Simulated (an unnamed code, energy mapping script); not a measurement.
## ScNiO2 in the infinite layer structure: energy mapping under LDA+U (6.6 eV)

Wanted: the magnetic order of ScNiO2 in the infinite layer structure, its couplings and an estimate of its ordering temperature, by LDA+U (6.6 eV).

Calculated with the unnamed code; LDA with U = 6.6 eV on Ni d, ortho-atomic projectors; plane waves, U on orthogonalised atomic orbitals unless named otherwise, collinear spin, no spin–orbit coupling.

### Step 1. The structure

It takes space group P4/mmm (No. 123, tetragonal). The conventional cell has a = 3.839 Å, b = 3.839 Å, c = 2.879 Å, α = 90.00°, β = 90.00°, γ = 90.00°. Nearest to Sc lie 8 O at 2.40 Å. Nearest to Ni lie 4 O at 1.92 Å. Nearest to O lie 2 Ni at 1.92 Å and 4 Sc at 2.40 Å. infinite layer prototype, lattice guessed from radii. Farther neighbours and most contacts between anions are not listed.

This cell was built for the study (infinite layer prototype, lattice guessed from radii), not taken from an experiment; the compound need not form in this structure.

The cell was relaxed beforehand in the unnamed code under PBE with U = 6.9 eV on Ni d, ortho-atomic projectors, from parallel moments.

The U corrects the self-interaction that lets semilocal functionals spread d and f electrons too far. Its value here is typed, not computed.

### Step 2. Which atoms carry moments

One run in the crystal's own cell, under PBEsol with U = 6.6 eV on Ni d, ortho-atomic projectors, shows which elements keep a moment. Transition or f elements with 0.3 μB or more enter the spin model; moments induced on other atoms do not.

Contents of input.yaml:

```yaml
crystal:
  lattice:
    - [3.839275391, 0.0, 0.0]
    - [0.0, 3.839275391, 0.0]
    - [0.0, 0.0, 2.879058698]
  atoms:
    - { symbol: Sc, position: [0.5, 0.5, 0.5] }
    - { symbol: Ni, position: [0.0, 0.0, 0.0], spin: 2.0 }
    - { symbol: O, position: [0.5, 0.0, 0.0] }
    - { symbol: O, position: [0.0, 0.5, 0.0] }
magnetization:
  spin_polarized: true
kpoints:
  mp_grid: { grid: [7, 7, 9] }
hamiltonian:
  xc: pbesol
  hubbard:
    sites: [{ species: Ni, l: d, u_eff: 6.6 }]
    projectors: ortho-atomic
scf:
  occupations: { method: fermi_dirac, width: 0.05 }
output:
  eigenvalues: true
```

The run is started by

```
> dft run input.yaml --threads 4 --pin off --max-ram 8192MiB --backend cpu --events-out ev --progress --plain --runs-dir out
```

Numbers of over 12 decimals in the logs are rounded to 6 here.

Log:

```text
Engine: dft, aarch64-unknown-linux-gnu
Pseudopotentials: kind: paw
Pseudopotential: Sc, paw, valence charge 11, recommended cutoff 420 eV (normal), Sc.paw
Pseudopotential: Ni, paw, valence charge 18, recommended cutoff 420 eV (normal), Ni.paw
Pseudopotential: O, paw, valence charge 6, recommended cutoff 420 eV (normal), O.paw
Functional definition: PBEsol
  exchange = pbesol_x
  correlation = pbesol_c
Crystal: 4 atoms, lattice volume = 42.437 Å³
Basis set: ecut = 420 eV, 833 PW (Γ)
Bands: 26, of which v1, the nominal top of the filled ones, is band 21 counted from 1 (20 counted from 0)
Symmetry: 16 space group operations
Space group: P4/mmm (ITA 123), of the structure as read, at distance tolerance 3.5e-5 Å
Magnetic group: BNS 123.339 (UNI 999), of the structure as read, at distance tolerance 3.5e-5 Å
k-points: 50 of 441
Non-local potential: Sc, projectors of the file, l = 0: 3, l = 1: 2, l = 2: 3, l = 3: 1
Non-local potential: Ni, projectors of the file, l = 0: 3, l = 1: 2, l = 2: 3, l = 3: 1
Non-local potential: O, projectors of the file, l = 0: 2, l = 1: 2, l = 2: 1
PAW form: soft (Blöchl's): semilocal exchange-correlation on the pseudo side does not see the compensation charge
PAW frozen core: Sc, regenerated for the run's functional, and the local potential with it (the file was generated under x = pbe(κ = 0.804, μ = 0.219515), c = pbe(β = 0.066725))
PAW frozen core: Ni, regenerated for the run's functional, and the local potential with it (the file was generated under x = pbe(κ = 0.804, μ = 0.219515), c = pbe(β = 0.066725))
PAW frozen core: O, regenerated for the run's functional, and the local potential with it (the file was generated under x = pbe(κ = 0.804, μ = 0.219515), c = pbe(β = 0.066725))
PAW one-centre angular grid: Sc, 590 points (default); XC on 64 Gauss nodes
PAW one-centre angular grid: Ni, 590 points (default); XC on 64 Gauss nodes
PAW one-centre angular grid: O, 110 points (default); XC on 64 Gauss nodes
Initial density: superposition of atomic densities (chi_scale 0.1, normalization cell, long waves kept (reshape's long-wave potential 0.00 eV rms))
Starting moments: Σ|m| = 2 μB on 1 of 4 sites
Initial wavefunctions: pseudopotential atomic-orbital guess
Functional: x = pbesol(κ = 0.804, μ = 0.123457), c = pbesol(β = 0.046)
SCF iter   1: F=—  HF=-9040.982826 eV  |F-HF|=—  |Δ(HF+E_count)|=         —  Δρ=2.57e-1 (↑5.83e-2 ↓2.57e-1)  dr2=2.82e1  dr2_m=5.12e0  M=0.363 μB ∫|m|=0.445 μB  β_m=0.30  ethr=3.10e-3  ⟨swp⟩=4.6  Hψ=8948  notcnv=0
preconditioner: auto → Kerker (q_TF=auto, 2.713 Å⁻¹)  [metal: Δε(μ)=0.033 eV  Ē_g=13.947 eV  σ=0.050 eV  W_gap=0.16  n_scr=10 (ndim 8)  ℏωp=31.7 eV  f_vac=0.000  D(μ)=0.57/eV (n_scr^D=0)]
[...]
spin-set hold released at iteration 15 (site moments' squared step at or under half its running peak, from the soft ceiling on): the magnetisation degrees of freedom join the quasi-Newton model from the next iteration; the mixer history was flushed
[...]
SCF 1 converged in 22 iterations: F = -9038.747187 eV  dr2 = 2.10e-9
[...]
Symmetry: 1 space group operations
k-points: 221 of 441 (time reversal used)
[...]
spin=Collinear: Kerker preconditioning applied to the charge; magnetization (m = ρ↑ − ρ↓) channel mixes plain (no charge-response kernel on spin).
[...]
SCF 2 converged in 15 iterations: F = -9038.747187 eV  dr2 = 2.51e-9
an SCF from ferromagnetic starting moments (0.00, 2.00, 0.00, 0.00 Bohr magnetons, atom by atom) closed no lower than the state that the run had reached (-0.00 meV in free energy), which stands; the SCF set out from the atoms and, under a Hubbard term, can stand on another filling of the shells than the run's state, so that by this SCF it is not known whether that order lies lower
SCF converged after 22 iterations
Magnetization: 0.7627 μB (20.8814 up, 20.1186 down)
Absolute magnetization: 0.8999 μB (∫|ρ↑−ρ↓|, with the PAW one-centre terms)
Spin contamination: 0.0526 ħ² per cell (⟨S²⟩ above its minimum at these occupations)
Per-site moments (μB) at R_I (Å): [(-0.00220366, 0.989764), (0.771133, 0.791851), (-0.017230, 0.791851), (-0.017230, 0.791851)]
Free energy (F): -9038.747187 eV
Harris-Foulkes:  -9038.747187 eV  (|F-HF|=1.74e-9)
Internal energy: -9038.740949 eV  (E = F + TS)
E sigma→0 (E₀):  -9038.744068 eV
Entropy (-TS):   -0.006239 eV (-1.560 meV/atom)
Fermi energy:    13.392906 eV
--- Per-component energies (eV) ---
  E_band       = -468.350138
  E_kinetic    = 892.583664
  E_local      = -5478.612941  (includes V_loc(G=0)·N_el)
  E_nonlocal   = 827.325173
  E_hartree    = 2231.780272
  E_xc         = -333.146888
  E_vxc        = -424.464224  (∫ρ·V_xc dr)
  E_hubbard    = 1.613928  (on-site DFT+U / exact-exchange correction)
  E_vhub       = -25.712265  (the Hubbard potential's part of the band-sum identity)
  E_paw        = -2838.542675  (= ΣΔE_a)
  E_vpaw       = -723.037524  (= ΣTr[D̂ρ^β])
  E_aug_tail   = 0.005279  (compensation charges beyond the density's cutoff)
  E_ewald      = -4342.143650
  E_core_change = 0.396890  (= ΣΔE_core)
  E_smearing   = -0.006239  (= −TS)
  E_closure    = -0.000000  (closes the sum)
  Σ components = -9038.747187   (vs F -9038.747187, Δ=0.00e0)
--- Band table (eV; the first three rows and the last of 100) ---
  k-point 0 ↑: bands = [... 17 lower, 10.0488, 10.1168, 10.1168, 10.8128, 12.4219, 15.0606, 15.2796, 15.2855, ... 1 higher]
  k-point 1 ↑: bands = [... 17 lower, 10.0843, 10.1117, 10.1117, 10.3730, 12.8369, 15.0748, 15.6159, 15.6419, ... 1 higher]
  k-point 2 ↑: bands = [... 17 lower, 10.0025, 10.0611, 10.0611, 10.3659, 13.9253, 15.1118, 16.3264, 16.3937, ... 1 higher]
  k-point 49 ↓: bands = [... 17 lower, 11.4430, 11.6174, 12.3183, 13.4484, 14.9300, 15.0213, 15.6134, 16.2381, ... 1 higher]
Occupation matrices written to <dir>
```

Run time: 30 s. Hardware: 4 threads of Arm Neoverse V1, shared host; peak memory 0.81 GiB.

Spin moment in the sphere by atom:

```
atom  spin moment in the sphere (μB)
 Sc1                          -0.002
 Ni2                           0.771
  O3                          -0.017
  O4                          -0.017
```

The run ends ferromagnetic; Ni carries the moments.

### Step 3. Seed run in the crystal's own cell

A corrected shell can settle in several orbital fillings. One parallel run, with an occupation width a fifth wider than the orders use, therefore is to supply the occupation matrices. All orders start from them.

input.yaml: that of step 2 with these lines changed.

```diff
@@ -13,5 +13,5 @@
 kpoints:
-  mp_grid: { grid: [7, 7, 9] }
+  mp_grid: { grid: [9, 9, 12] }
 hamiltonian:
-  xc: pbesol
+  xc: lda
   hubbard:
@@ -20,3 +20,3 @@
 scf:
-  occupations: { method: fermi_dirac, width: 0.05 }
+  occupations: { method: fermi_dirac, width: 0.048 }
 output:
```

Log:

```text
[...]
Crystal: 4 atoms, lattice volume = 42.437 Å³
Basis set: ecut = 420 eV, 833 PW (Γ)
Bands: 26, of which v1, the nominal top of the filled ones, is band 21 counted from 1 (20 counted from 0)
Symmetry: 16 space group operations
[...]
k-points: 105 of 972
[...]
Starting moments: Σ|m| = 2 μB on 1 of 4 sites
[...]
SCF iter   1: F=—  HF=-8976.136221 eV  |F-HF|=—  |Δ(HF+E_count)|=         —  Δρ=2.58e-1 (↑5.77e-2 ↓2.58e-1)  dr2=2.85e1  dr2_m=5.21e0  M=0.359 μB ∫|m|=0.446 μB  β_m=0.30  ethr=3.10e-3  ⟨swp⟩=4.7  Hψ=18810  notcnv=0
[...]
SCF iter   6: F=—  HF=-8973.560477 eV  |F-HF|=—  |Δ(HF+E_count)|=   1.41e-1  Δρ=6.34e-3 (↑6.34e-3 ↓4.30e-3)  dr2=2.31e-2  dr2_m=3.52e-3  M=0.775 μB ∫|m|=0.952 μB  β_m=0.30  ethr=1.61e-4  ⟨swp⟩=2.2  Hψ=7057  notcnv=0  defer=159
[...]
spin-set hold released at iteration 6 (site moments contracting): the magnetisation degrees of freedom join the quasi-Newton model from the next iteration; the mixer history was flushed
SCF iter   7: F=—  HF=-8973.637860 eV  |F-HF|=—  |Δ(HF+E_count)|=   7.74e-2  Δρ=6.28e-3 (↑6.28e-3 ↓4.15e-3)  dr2=2.04e-2  dr2_m=4.13e-3  M=0.769 μB ∫|m|=0.934 μB  β_m=0.65  ethr=5.64e-5  ⟨swp⟩=1.8  Hψ=6606  notcnv=0  defer=158
[...]
SCF iter  16: F=-8973.735790 eV  HF=-8973.735790 eV  |F-HF|=7.82e-11  |Δ(HF+E_count)|=  5.73e-10  Δρ=4.77e-7 (↑4.77e-7 ↓3.82e-7)  dr2=1.64e-10  dr2_m=3.83e-11  M=0.771 μB ∫|m|=0.884 μB  ethr=3.19e-11  ⟨swp⟩=1.3  Hψ=14049  notcnv=0
SCF 1 converged in 16 iterations: F = -8973.735790 eV  dr2 = 1.64e-10
[...]
Symmetry: 1 space group operations
k-points: 487 of 972 (time reversal used)
[...]
SCF 2 converged in 14 iterations: F = -8973.735790 eV  dr2 = 4.96e-9
[...]
SCF converged after 16 iterations
an eigenvalue changed by more than its tolerance at an iteration that met the thresholds in force, so the SCF went on 1 time: the last check found none over its tolerance
Magnetization: 0.7706 μB (20.8853 up, 20.1147 down)
Absolute magnetization: 0.8827 μB (∫|ρ↑−ρ↓|, with the PAW one-centre terms)
[...]
Per-site moments (μB) at R_I (Å): [(-0.00605302, 0.989764), (0.766481, 0.791851), (-0.00838236, 0.791851), (-0.00838236, 0.791851)]
Free energy (F): -8973.735790 eV
[...]
Internal energy: -8973.728809 eV  (E = F + TS)
E sigma→0 (E₀):  -8973.732300 eV
Entropy (-TS):   -0.006981 eV (-1.745 meV/atom)
Fermi energy:    13.089413 eV
[...]
--- Band table (eV; the first three rows and the last of 210) ---
  k-point 0 ↑: bands = [... 17 lower, 9.8057, 9.8591, 9.8591, 10.5680, 12.1311, 14.7424, 14.9787, 15.1000, ... 1 higher]
  k-point 1 ↑: bands = [... 17 lower, 9.8174, 9.8582, 9.8582, 10.3056, 12.3695, 14.7502, 15.1954, 15.2884, ... 1 higher]
  k-point 2 ↑: bands = [... 17 lower, 9.8315, 9.8315, 9.8802, 9.9583, 13.0231, 14.7718, 15.6786, 15.7729, ... 1 higher]
  k-point 104 ↓: bands = [... 17 lower, 11.3121, 11.3990, 12.3852, 12.6535, 14.5541, 14.6312, 15.1764, 15.9720, ... 1 higher]
Occupation matrices written to <dir>
```

Elapsed: 57 s, on 4 threads; peak memory 1.3 GiB.

Numbers from this step:

* final state: ferromagnetic
* electrons in the corrected shells: 8.782 e
* largest moment: 0.766 μB

### Step 4. Order 1: parallel, cell A of 8 atoms

The parallel order is the zero of energy for this cell and mesh.

Contents of input.yaml:

```yaml
crystal:
  lattice:
    - [3.839275391, 0.0, 0.0]
    - [0.0, 3.839275391, 0.0]
    - [0.0, 0.0, 5.758117396]
  atoms:
    - { symbol: Sc, position: [0.5, 0.5, 0.25] }
    - { symbol: Sc, position: [0.5, 0.5, 0.75] }
    - { symbol: Ni, position: [0.0, 0.0, 0.0], spin: 2.0 }
    - { symbol: Ni, position: [0.0, 0.0, 0.5], spin: 2.0 }
    - { symbol: O, position: [0.5, 0.0, 0.0] }
    - { symbol: O, position: [0.5, 0.0, 0.5] }
    - { symbol: O, position: [0.0, 0.5, 0.0] }
    - { symbol: O, position: [0.0, 0.5, 0.5] }
magnetization:
  spin_polarized: true
kpoints:
  mp_grid: { grid: [9, 9, 6] }
hamiltonian:
  xc: lda
  hubbard:
    sites:
      - { species: Ni, l: d, u_eff: 6.6 }
      - { site: 2, l: d, u_eff: 6.6, starting_ns: [{ spin: up, occupation_matrix: ni2_major }, { spin: down, occupation_matrix: ni2_minor }] }
      - { site: 3, l: d, u_eff: 6.6, starting_ns: [{ spin: up, occupation_matrix: ni2_major }, { spin: down, occupation_matrix: ni2_minor }] }
    projectors: ortho-atomic
    occupation_matrices:
      ni2_major:
        matrix:
          - [0.932, 0.0, 0.0, 0.0, 0.0]
          - [0.0, 0.981, 0.0, 0.0, 0.0]
          - [0.0, 0.0, 0.981, 0.0, 0.0]
          - [0.0, 0.0, 0.0, 0.899, 0.0]
          - [0.0, 0.0, 0.0, 0.0, 0.985]
      ni2_minor:
        matrix:
          - [0.91, 0.0, 0.0, 0.0, 0.0]
          - [0.0, 0.975, 0.0, 0.0, 0.0]
          - [0.0, 0.0, 0.975, 0.0, 0.0]
          - [0.0, 0.0, 0.0, 0.164, 0.0]
          - [0.0, 0.0, 0.0, 0.0, 0.98]
scf:
  occupations: { method: fermi_dirac, width: 0.04 }
output:
  eigenvalues: true
  write_density: true
  write_potential: true
  elf: true
  volumetric_format: npy
```

Log:

```text
[...]
Crystal: 8 atoms, lattice volume = 84.875 Å³
Basis set: ecut = 420 eV, 1691 PW (Γ)
Bands: 52, of which v1, the nominal top of the filled ones, is band 41 counted from 1 (40 counted from 0)
Symmetry: 32 space group operations
[...]
k-points: 60 of 486
[...]
Starting moments: Σ|m| = 4 μB on 2 of 8 sites
[...]
SCF iter   1: F=—  HF=-17954.674375 eV  |F-HF|=—  |Δ(HF+E_count)|=         —  Δρ=2.16e-1 (↑5.13e-2 ↓2.16e-1)  dr2=4.03e1  dr2_m=6.77e0  M=1.437 μB ∫|m|=1.470 μB  β_m=0.30  ethr=3.10e-3  ⟨swp⟩=5.8  Hψ=19540  notcnv=0
[...]
SCF iter  15: F=-17947.469423 eV  HF=-17947.469423 eV  |F-HF|=1.24e-9  |Δ(HF+E_count)|=   2.11e-8  Δρ=1.00e-6 (↑1.00e-6 ↓6.56e-7)  dr2=1.63e-9  dr2_m=3.16e-10  M=1.544 μB ∫|m|=1.769 μB  ethr=1.22e-10  ⟨swp⟩=7.9  Hψ=16714  notcnv=0
SCF 1 converged in 15 iterations: F = -17947.469423 eV  dr2 = 1.63e-9
[...]
SCF converged after 15 iterations
Magnetization: 1.5445 μB (41.7722 up, 40.2278 down)
Absolute magnetization: 1.7668 μB (∫|ρ↑−ρ↓|, with the PAW one-centre terms)
[...]
Per-site moments (μB) at R_I (Å): [(-0.00590248, 0.989764), (-0.00590248, 0.989764), (0.767308, 0.791851), (0.767308, 0.791851), (-0.00811216, 0.791851), (-0.00811216, 0.791851), (-0.00811216, 0.791851), (-0.00811216, 0.791851)]
Free energy (F): -17947.469423 eV
[...]
Internal energy: -17947.459486 eV  (E = F + TS)
E sigma→0 (E₀):  -17947.464455 eV
Entropy (-TS):   -0.009937 eV (-1.242 meV/atom)
Fermi energy:    13.090649 eV
[...]
--- Specified on-site occupations, and those of the state reported ---
  electrons in the specified blocks: 17.5640 specified, 17.5649 found
  site 2 (l=d) ↓: largest change of an orbital's occupation 0.0004; electrons 4.0040 specified, 4.0040 found; spectral distance 0.0006
[...]
site 2 (l=d) ↑: largest change of an orbital's occupation 0.0003; electrons 4.7780 specified, 4.7785 found; spectral distance 0.0003
[...]
--- Band table (eV; the first three rows and the last of 120) ---
  k-point 0 ↑: bands = [... 37 lower, 9.8287, 9.8594, 9.8594, 10.5682, 10.8881, 12.1294, 14.7411, 14.8666, ... 7 higher]
  k-point 1 ↑: bands = [... 37 lower, 9.8275, 9.8587, 9.8587, 10.3057, 10.7949, 12.3678, 14.7489, 14.8575, ... 7 higher]
  k-point 2 ↑: bands = [... 37 lower, 9.8321, 9.8321, 9.8793, 9.9595, 10.5484, 13.0213, 14.7705, 14.8331, ... 7 higher]
  k-point 59 ↓: bands = [... 37 lower, 11.5688, 11.5815, 11.5815, 14.7580, 14.7580, 14.7879, 14.7879, 15.2879, ... 7 higher]
Occupation matrices written to <dir>
```

The job ended after 13 s (4 threads; peak memory 0.75 GiB; 51 s of CPU time).

Spin moment in the sphere by atom:

| atom | spin moment in the sphere (μB) |
| --- | --- |
| Sc1 | -0.006 |
| Sc2 | -0.006 |
| Ni3 | 0.767 |
| Ni4 | 0.767 |
| O5 | -0.008 |
| O6 | -0.008 |
| O7 | -0.008 |
| O8 | -0.008 |

The run ends ferromagnetic.

Spin density in the ac plane at fractional y = 0.000, with atoms of Ni and O within 0.2 Å of it.

Ten even steps from '_' (0.0 e/Å³) to '@' (2.5 e/Å³), each cell a mean:
```
----..__________________::--
____________________________
____________________________
____________________________
____________________________
____________________________
____________________________
____________________________
......__________________....
@@##--________________..==%%
====..__________________::==
____________________________
____________________________
____________________________
____________________________
____________________________
____________________________
____________________________
..::..__________________..::
@@##--________________..==%%
```
Columns run along a (3.8 Å), rows up along c (5.8 Å). Atoms in or near the plane, at fractional coordinates: Ni at (0.00, 0.00), Ni at (0.00, 0.50), O at (0.50, 0.00), O at (0.50, 0.50).

ELF in the ac plane at fractional y = 0.000, with atoms of Ni and O within 0.2 Å of it. It is the smooth field of the valence electrons, not physical close to the nuclei.

Values, 20 rows by 14 columns, each cell a mean:
```
0.54 0.43 0.22 0.14 0.51 0.79 0.67 0.56 0.71 0.75 0.36 0.14 0.29 0.47
0.35 0.32 0.20 0.14 0.41 0.75 0.80 0.80 0.80 0.67 0.29 0.14 0.25 0.33
0.24 0.23 0.17 0.14 0.26 0.53 0.68 0.71 0.65 0.44 0.20 0.14 0.19 0.23
0.18 0.18 0.16 0.12 0.13 0.23 0.31 0.34 0.30 0.19 0.12 0.13 0.17 0.18
0.15 0.15 0.13 0.10 0.08 0.08 0.08 0.09 0.08 0.08 0.08 0.11 0.14 0.15
0.17 0.17 0.15 0.11 0.11 0.15 0.20 0.22 0.19 0.13 0.10 0.12 0.16 0.17
0.22 0.21 0.17 0.13 0.22 0.43 0.58 0.62 0.56 0.36 0.17 0.14 0.18 0.21
0.31 0.29 0.19 0.14 0.36 0.71 0.80 0.81 0.79 0.62 0.26 0.14 0.23 0.30
0.47 0.39 0.22 0.14 0.48 0.79 0.74 0.67 0.76 0.74 0.34 0.14 0.28 0.42
0.67 0.51 0.23 0.14 0.54 0.78 0.53 0.32 0.61 0.77 0.39 0.14 0.31 0.56
0.56 0.45 0.22 0.14 0.51 0.79 0.65 0.52 0.70 0.76 0.37 0.14 0.29 0.49
0.34 0.31 0.20 0.14 0.39 0.74 0.80 0.80 0.80 0.66 0.28 0.14 0.24 0.32
0.24 0.23 0.17 0.14 0.26 0.55 0.70 0.73 0.67 0.46 0.20 0.14 0.20 0.23
0.18 0.18 0.15 0.12 0.13 0.22 0.30 0.33 0.29 0.18 0.12 0.13 0.16 0.18
0.15 0.15 0.13 0.10 0.08 0.07 0.08 0.08 0.08 0.07 0.08 0.11 0.14 0.15
0.17 0.17 0.15 0.11 0.11 0.15 0.20 0.21 0.19 0.13 0.10 0.12 0.16 0.17
0.22 0.21 0.17 0.14 0.22 0.45 0.59 0.64 0.57 0.37 0.18 0.14 0.18 0.21
0.30 0.28 0.19 0.14 0.35 0.70 0.79 0.81 0.78 0.61 0.26 0.14 0.23 0.29
0.49 0.40 0.22 0.14 0.49 0.79 0.72 0.64 0.75 0.74 0.35 0.14 0.28 0.43
0.67 0.50 0.23 0.14 0.54 0.78 0.53 0.33 0.61 0.77 0.39 0.14 0.31 0.56
```
Columns run along a (3.8 Å), rows up along c (5.8 Å). Atoms in or near the plane, at fractional coordinates: Ni at (0.00, 0.00), Ni at (0.00, 0.50), O at (0.50, 0.00), O at (0.50, 0.50).

(Continued in part 2 of 3.)

[Logs and program files are shortened in this print: banners, set-up blocks, solver, clock and traceback lines can be left out without a mark of their own.]

[Logs are printed without paths, hosts, clocks, repeated set-up lines and the standing remarks that a program may print on its own settings, such as how far it seeks lower states.]

[Hosts, paths, dates, database ids (printed as entryN), source tags and the programs' standing remarks are cut or masked in the printed files.]

[Where a cell is said to come from a database of computed structures, the database is the Materials Project.]
